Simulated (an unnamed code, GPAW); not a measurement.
## A 5-layer slab of Hf(0001): simulated STM images

What would a tunnelling microscope show on a 5-layer slab of Hf(0001)?

Method: GPAW, PAW setups; slab in vacuum, in the first sound run; inputs show where later runs differ, in GPAW 26.7.0 and the unnamed code.

## 1. Set-up

The cell holds 5 atoms: 5 Hf. Cell: a = 3.200 Å, b = 3.200 Å, c = 28.125 Å, α = 90.0°, β = 90.0°, γ = 60.0°. Vacuum lies along c.

Structure file:

```cif
data_structure
_symmetry_space_group_name_H-M 'P 1'
_symmetry_Int_Tables_number 1
_cell_length_a 3.2000
_cell_length_b 3.2000
_cell_length_c 28.1248
_cell_angle_alpha 90.000
_cell_angle_beta 90.000
_cell_angle_gamma 60.000
_cell_volume 249.41
loop_
_atom_site_label
_atom_site_type_symbol
_atom_site_fract_x
_atom_site_fract_y
_atom_site_fract_z
_atom_site_occupancy
Hf1 Hf 0.00000 0.00000 0.32000 1
Hf2 Hf 0.66667 0.66667 0.41000 1
Hf3 Hf 0.00000 0.00000 0.50000 1
Hf4 Hf 0.66667 0.66667 0.59000 1
Hf5 Hf 0.00000 0.00000 0.68000 1
```

## 2. Relaxation

Forces are removed first; all later runs use this geometry. The lowest 2 atoms are held at bulk positions and keep their forces.

run.py reads:

```python
import json
import numpy as np
from ase import Atoms
from ase.constraints import FixAtoms
from ase.optimize import BFGS
from gpaw import GPAW, PW

slab = Atoms(
    ['Hf', 'Hf', 'Hf', 'Hf', 'Hf'],
    positions=[
        [0.00000, 0.00000, 9.00000],
        [3.20000, 1.84752, 11.53120],
        [0.00000, 0.00000, 14.06240],
        [3.20000, 1.84752, 16.59360],
        [0.00000, 0.00000, 19.12480]],
    cell=[[3.2, 0.0, 0.0], [1.6, 2.77128, 0.0], [0.0, 0.0, 28.1248]],
    pbc=[True, True, False])

slab.calc = GPAW(mode=PW(400), xc='PBE', kpts={'size': (11, 11, 1), 'gamma': True},
                 occupations={'name': 'fermi-dirac', 'width': 0.1}, nbands='160%',
                 convergence={'density': 0.0001}, maxiter=200,
                 poissonsolver={'dipolelayer': 'xy'},
                 symmetry={'tolerance': 1e-3, 'extra_ids': [1, 1, 0, 0, 0]}, txt='slab.txt')
result = {}
slab.set_constraint(FixAtoms([0, 1]))
path = []
opt = BFGS(slab, maxstep=0.2)
opt.attach(lambda: path.append((slab.get_potential_energy(), slab.positions.tolist(), slab.get_forces().tolist())))
result['relaxed'] = bool(opt.run(fmax=0.05, steps=30))
result['path'] = path
energy = slab.get_potential_energy()
fermi = slab.calc.get_fermi_level()
v = slab.calc.get_electrostatic_potential().mean((0, 1)) - fermi
n = slab.calc.get_pseudo_density().mean((0, 1))
L = slab.cell[2, 2]
z = np.arange(len(v)) * L / len(v)
low, high = slab.positions[:, 2].min(), slab.positions[:, 2].max()
below, above = np.interp([low - 6.8, high + 6.8], z, v)
slopes = [np.interp(x, z, np.gradient(v, z)) for x in (low - 6.8, high + 6.8)]
eps = np.array([[slab.calc.get_eigenvalues(k, s) for k in range(len(slab.calc.get_ibz_k_points()))]
                for s in range(slab.calc.get_number_of_spins())]) - fermi
top, bottom = eps[eps < 0].max(), eps[eps > 0].min()
dipole = slab.get_dipole_moment()[2]
print(f'energy {energy:.4f} eV, Fermi level {fermi:.4f} eV, dipole {dipole:.5f} e A')
print(f'potential 6.8 A off the faces, from the Fermi level: lower {below:.4f} eV, upper {above:.4f} eV')
print(f'slope of the potential there: lower {slopes[0]:.5f}, upper {slopes[1]:.5f} eV/A')
print(f'nearest levels on the mesh: {top:.4f} and {bottom:.4f} eV')
print('magnetic moment', round(slab.get_magnetic_moment(), 3))
result.update(energy=energy, fermi=fermi, dipole=dipole, below=below, above=above, slopes=slopes, edges=[top, bottom],
              z=z.tolist(), v=v.tolist(), n=n.tolist(), positions=slab.positions.tolist(),
              forces=slab.get_forces(apply_constraint=False).tolist(), moments=slab.get_magnetic_moments().tolist())
json.dump(result, open('result.json', 'w'))
```

The run is started by

```console
$ OMP_NUM_THREADS=1 OPENBLAS_NUM_THREADS=1 python run.py
```

The log of the run:

```text
Step          Energy          fmax
BFGS:    0      -35.641219        0.711250
BFGS:    1      -35.652367        0.645126
BFGS:    2      -35.684908        0.388280
BFGS:    3      -35.693939        0.090267
BFGS:    4      -35.694663        0.074733
BFGS:    5      -35.694764        0.067510
BFGS:    6      -35.694974        0.045068
energy -35.5902 eV, Fermi level 2.1656 eV, dipole -0.00015 e A
potential 6.8 A off the faces, from the Fermi level: lower 4.3725 eV, upper 4.3447 eV
slope of the potential there: lower 0.00013, upper -0.00012 eV/A
nearest levels on the mesh: -0.0060 and 0.0575 eV
magnetic moment 0.0
```

Run time: 11 min. Hardware: 1 thread of Arm Neoverse V1, shared host; peak memory 0.25 GiB.

Relaxation path:

| step | energy less that of the first step (eV) | largest force (eV/Å) |
| --- | --- | --- |
| 1 | 0.0000 | 0.7113 |
| 2 | -0.0122 | 0.6451 |
| 3 | -0.0555 | 0.3883 |
| 4 | -0.0608 | 0.0903 |
| 5 | -0.0623 | 0.0747 |
| 6 | -0.0625 | 0.0675 |
| 7 | -0.0629 | 0.0451 |

The atoms that moved most (Å):

| atom | dx | dy | dz | length |
| --- | --- | --- | --- | --- |
| Hf4 | 0.000 | 0.000 | 0.086 | 0.086 |
| Hf5 | 0.000 | 0.000 | -0.068 | 0.068 |
| Hf3 | 0.000 | 0.000 | 0.009 | 0.009 |

Final coordinates:

```xyz
5
Lattice="3.2000 0.0000 0.0000 1.6000 2.7713 0.0000 0.0000 0.0000 28.1248" Properties=species:S:1:pos:R:3
Hf    0.0000    0.0000    9.0000
Hf    3.2000    1.8475   11.5312
Hf    0.0000    0.0000   14.0716
Hf    3.2000    1.8475   16.6796
Hf    0.0000    0.0000   19.0570
```

Numbers from this step:

```yaml
dipole_along_the_normal: -1.48e-4 e·Å
levels_nearest_the_fermi_level_on_the_mesh: -0.005955, 0.05754 eV from the Fermi level
upper_work_function: 4.345 eV
lower_work_function: 4.372 eV
```

The electrostatic potential energy of an electron (without an applied field's), less the Fermi level, planar mean oscillates, so the rows of the table below give means over windows of 2.5 Å about each position, cut where the curve ends. Its maxima inside the range that stand out by 2 % of the span (Å: eV): 10.3: -0.434, 12.8: -0.605, 15.4: -0.292, 17.9: -1.48. Its minima: 9.0: -22.8, 11.6: -22.6, 14.1: -22.6, 16.7: -22.6, 19.1: -22.8.

Electrostatic potential energy of an electron (without an applied field's), less the Fermi level, planar mean against z; means over each step:

z (Å), electrostatic potential energy of an electron (without an applied field's), less the Fermi level, planar mean (eV) and a bar from the least value:
```
     1.25        4.4 ##############################
     3.75        4.4 ##############################
     6.25        3.9 #############################
     8.75       -9.8 #
    11.25       -9.9 #
    13.75       -9.9 #
    16.25       -9.8 #
    18.75      -10.4 
    21.25        3.0 ###########################
    23.75        4.3 ##############################
    26.25        4.3 ##############################
```

The pseudo valence density, planar mean oscillates, so the rows of the table below give means over windows of 2.5 Å about each position, cut where the curve ends. Its maxima inside the range that stand out by 2 % of the span (Å: e/Å³): 9.0: 1.17, 11.5: 1.15, 14.2: 1.14, 16.7: 1.18, 19.0: 1.14. Its minima: 10.2: 0.194, 12.7: 0.190, 15.4: 0.175, 17.9: 0.225.

Table of pseudo valence density, planar mean by z; means over each step:

| z (Å) | pseudo valence density, planar mean (e/Å³) |
| --- | --- |
| 3.75 | 4.7e-5 |
| 6.25 | 0.0105 |
| 8.75 | 0.509 |
| 11.25 | 0.539 |
| 13.75 | 0.537 |
| 16.25 | 0.533 |
| 18.75 | 0.546 |
| 21.25 | 0.0318 |
| 23.75 | 1.6e-4 |
| 26.25 | 0 |

The relaxation lowered the energy of the cell by 0.0629 eV (energies extrapolated to zero smearing; the optimiser's log prints free energies). The largest force left on a free atom is 0.045 eV/Å.

## 3. Plane waves, PBE

The work function is the vacuum plateau of the electrostatic potential less the Fermi level; a dipole layer lets the two faces have plateaus of their own.

run.py, as its differences from that of step 2:

```diff
@@ -3,4 +3,3 @@
 from ase import Atoms
-from ase.constraints import FixAtoms
-from ase.optimize import BFGS
+from ase.dft.stm import STM
 from gpaw import GPAW, PW
@@ -12,5 +11,5 @@
         [3.20000, 1.84752, 11.53120],
-        [0.00000, 0.00000, 14.06240],
-        [3.20000, 1.84752, 16.59360],
-        [0.00000, 0.00000, 19.12480]],
+        [0.00000, -0.00000, 14.07156],
+        [3.20000, 1.84752, 16.67964],
+        [0.00000, -0.00000, 19.05697]],
     cell=[[3.2, 0.0, 0.0], [1.6, 2.77128, 0.0], [0.0, 0.0, 28.1248]],
@@ -20,12 +19,6 @@
                  occupations={'name': 'fermi-dirac', 'width': 0.1}, nbands='160%',
-                 convergence={'density': 0.0001}, maxiter=200,
+                 convergence={'density': 1e-05}, maxiter=200,
                  poissonsolver={'dipolelayer': 'xy'},
-                 symmetry={'tolerance': 1e-3, 'extra_ids': [1, 1, 0, 0, 0]}, txt='slab.txt')
+                 symmetry={'tolerance': 1e-3}, txt='slab.txt')
 result = {}
-slab.set_constraint(FixAtoms([0, 1]))
-path = []
-opt = BFGS(slab, maxstep=0.2)
-opt.attach(lambda: path.append((slab.get_potential_energy(), slab.positions.tolist(), slab.get_forces().tolist())))
-result['relaxed'] = bool(opt.run(fmax=0.05, steps=30))
-result['path'] = path
 energy = slab.get_potential_energy()
@@ -51,2 +44,16 @@
               forces=slab.get_forces(apply_constraint=False).tolist(), moments=slab.get_magnetic_moments().tolist())
+
+# Images need the states of the whole zone, up to time reversal
+slab.calc = slab.calc.fixed_density(symmetry={'point_group': False}, txt='states.txt', nbands='280%',
+                                    convergence={'bands': 'CBM+2.3'})
+stm = STM(slab)
+result['stm'] = []
+for bias in [-1.5, 2.0]:
+    height = high + 3.5
+    current = stm.get_averaged_current(bias, height)
+    x, y, h = stm.scan(bias, current)
+    i, f = divmod(height / L * stm.ldos.shape[2], 1)
+    I = abs((1 - f) * stm.ldos[:, :, int(i)] + f * stm.ldos[:, :, int(i) + 1])
+    print(f'bias {bias} V: mean current at 3.5 A {current:.4e}, corrugation {np.ptp(h):.4f} A')
+    result['stm'].append(dict(bias=bias, current=current, h=(h - high).tolist(), I=I.tolist()))
 json.dump(result, open('result.json', 'w'))
```

The log of the run:

```text
energy -35.5902 eV, Fermi level 2.1655 eV, dipole 0.00077 e A
potential 6.8 A off the faces, from the Fermi level: lower 4.3726 eV, upper 4.3454 eV
slope of the potential there: lower 0.00002, upper -0.00001 eV/A
nearest levels on the mesh: -0.0060 and 0.0575 eV
magnetic moment 0.0
bias -1.5 V: mean current at 3.5 A 3.9653e-04, corrugation 0.0285 A
bias 2.0 V: mean current at 3.5 A 6.2684e-04, corrugation 0.0720 A
```

Wall time 6.7 min (1 thread); peak memory 0.72 GiB.

This step gave:

```yaml
dipole_along_the_normal: 7.68e-4 e·Å
levels_nearest_the_fermi_level_on_the_mesh: -0.006045, 0.05754 eV from the Fermi level
lower_work_function: 4.373 eV
corrugation_minus_1p5: 0.02846 Å
corrugation_2: 0.07196 Å
```

The electrostatic potential energy of an electron (without an applied field's), less the Fermi level, planar mean oscillates, so the rows of the table below give means over windows of 2.5 Å about each position, cut where the curve ends. Its maxima inside the range that stand out by 2 % of the span (Å: eV): 10.3: -0.434, 12.8: -0.605, 15.4: -0.292, 17.9: -1.48. Its minima: 9.0: -22.8, 11.6: -22.6, 14.1: -22.6, 16.7: -22.6, 19.1: -22.8.

Electrostatic potential energy of an electron (without an applied field's), less the Fermi level, planar mean against z; means over each step:

| z (Å) | electrostatic potential energy of an electron (without an applied field's), less the Fermi level, planar mean (eV) |
| --- | --- |
| 1.25 | 4.37 |
| 3.75 | 4.37 |
| 6.25 | 3.94 |
| 8.75 | -9.83 |
| 11.25 | -9.90 |
| 13.75 | -9.92 |
| 16.25 | -9.79 |
| 18.75 | -10.4 |
| 21.25 | 2.98 |
| 23.75 | 4.34 |
| 26.25 | 4.35 |

The pseudo valence density, planar mean oscillates, so the rows of the table below give means over windows of 2.5 Å about each position, cut where the curve ends. Its maxima inside the range that stand out by 2 % of the span (Å: e/Å³): 9.0: 1.17, 11.5: 1.15, 14.2: 1.14, 16.7: 1.18, 19.0: 1.14. Its minima: 10.2: 0.194, 12.7: 0.190, 15.4: 0.175, 17.9: 0.225.

Table of pseudo valence density, planar mean by z; means over each step:

z (Å), pseudo valence density, planar mean (e/Å³) and a bar:
```
     3.75       0.00 
     6.25       0.01 #
     8.75       0.51 ############################
    11.25       0.54 ##############################
    13.75       0.54 #############################
    16.25       0.53 #############################
    18.75       0.55 ##############################
    21.25       0.03 ##
    23.75       0.00 
    26.25       0.00
```

Tip height over the top atom over a1 and a2. Sample bias -1.5 V, constant current at the mean current 3.5 Å over the top atom.

Ten even steps from '_' (3.489 Å) to '@' (3.517 Å):
```
________..::----------::..____
________....::::----::::....__
..............::::::::::......
::::::::::::::::::::::::::::::
============--::::::::::::::--
==++++++++++==----::::::::----
++**########**++----::::::----
++**##%%%%%%##**++--::::::::--
==**##@@@@@@@@##**==--::..::--
==++##%%@@@@@@%%##++==::....::
::==++##%%@@@@%%##++==::......
..::==++##%%@@%%##++==::..____
__..::==++########++==::..____
____..::==++******++==::..____
______..::====++++====::..____
```
Columns: a1 from 0 to 0.933; rows upwards: a2 from 0 to 0.933.

Local density of states summed over the bias window over a1 and a2. Sample bias -1.5 V, constant height 3.5 Å over the top atom.

Ten even steps from '_' (3.88 × 1e-4 arbitrary) to '@' (4.10 × 1e-4 arbitrary):
```
________..::----==----::..____
________....::--------::....__
............::::::--::::::....
::::::::::::::::::::::::::::::
============----::::::::::----
==++++++++++==------::::------
==**########**====--::::::--==
==**##%%%%%%##**==----::::----
==**##@@@@@@@@##**==--::::::--
==++##%%@@@@@@%%##++==::....::
::==++##%%@@@@%%##++==::......
..::==++##%%@@%%##++==::..____
__..::==++########++==::..____
____..::==++******++==::..____
______..::============::..____
```
Columns: a1 from 0 to 0.933; rows upwards: a2 from 0 to 0.933.

Tip height over the top atom over a1 and a2. Sample bias 2 V, constant current at the mean current 3.5 Å over the top atom.

Values in Å, 15 rows by 15 columns:
```
3.468 3.468 3.472 3.481 3.491 3.502 3.511 3.516 3.518 3.516 3.511 3.502 3.491 3.481 3.472
3.474 3.471 3.474 3.481 3.491 3.502 3.513 3.521 3.524 3.524 3.521 3.513 3.502 3.491 3.481
3.482 3.477 3.477 3.482 3.491 3.502 3.514 3.524 3.529 3.531 3.529 3.524 3.514 3.502 3.491
3.491 3.484 3.482 3.484 3.491 3.502 3.513 3.524 3.531 3.535 3.535 3.531 3.524 3.513 3.502
3.500 3.492 3.487 3.487 3.492 3.500 3.511 3.521 3.529 3.535 3.537 3.535 3.529 3.521 3.511
3.507 3.498 3.492 3.490 3.492 3.498 3.507 3.516 3.524 3.531 3.535 3.535 3.531 3.524 3.516
3.510 3.502 3.495 3.492 3.492 3.495 3.502 3.510 3.518 3.524 3.529 3.531 3.529 3.524 3.518
3.510 3.504 3.497 3.493 3.492 3.493 3.497 3.504 3.510 3.516 3.521 3.524 3.524 3.521 3.516
3.507 3.502 3.497 3.494 3.492 3.492 3.494 3.497 3.502 3.507 3.511 3.513 3.514 3.513 3.511
3.500 3.498 3.495 3.493 3.492 3.492 3.492 3.493 3.495 3.498 3.500 3.502 3.502 3.502 3.502
3.491 3.492 3.492 3.492 3.492 3.492 3.492 3.492 3.492 3.492 3.492 3.491 3.491 3.491 3.491
3.482 3.484 3.487 3.490 3.492 3.493 3.494 3.493 3.492 3.490 3.487 3.484 3.482 3.481 3.481
3.474 3.477 3.482 3.487 3.492 3.495 3.497 3.497 3.495 3.492 3.487 3.482 3.477 3.474 3.472
3.468 3.471 3.477 3.484 3.492 3.498 3.502 3.504 3.502 3.498 3.492 3.484 3.477 3.471 3.468
3.466 3.468 3.474 3.482 3.491 3.500 3.507 3.510 3.510 3.507 3.500 3.491 3.482 3.474 3.468
```
Columns: a1 from 0 to 0.933; rows upwards: a2 from 0 to 0.933.

Local density of states summed over the bias window over a1 and a2. Sample bias 2 V, constant height 3.5 Å over the top atom.

Ten even steps from '0' (5.93 × 1e-4 arbitrary) to '9' (6.70 × 1e-4 arbitrary):
```
000134566654310
000134677776431
211234678887643
321234679999764
432234578999875
543234567899876
543333456789876
544333445677776
544333344556665
443333333444444
333333333333333
222233333222211
011233443321100
001234444432100
000234555543200
```
Columns: a1 from 0 to 0.933; rows upwards: a2 from 0 to 0.933.

Force by atom:

| atom | x (eV/Å) | y (eV/Å) | z (eV/Å) | size |
| --- | --- | --- | --- | --- |
| Hf1 | 0.000 | 0.000 | 0.552 | 0.552 |
| Hf2 | 0.000 | 0.000 | -0.606 | 0.606 |
| Hf3 | 0.000 | 0.000 | 0.047 | 0.047 |
| Hf4 | 0.000 | 0.000 | -0.017 | 0.017 |
| Hf5 | 0.000 | 0.000 | 0.026 | 0.026 |

The potential is flat to 2.0e-5 eV/Å where it is read, so the vacuum is wide enough.

[end of part 1 of 2]

[Logs are printed without paths, hosts, clocks, repeated set-up lines and the standing remarks that a program may print on its own settings, such as how far it seeks lower states.]

[Hosts, paths, dates, database ids (printed as entryN), source tags and the programs' standing remarks are cut or masked in the printed files.]
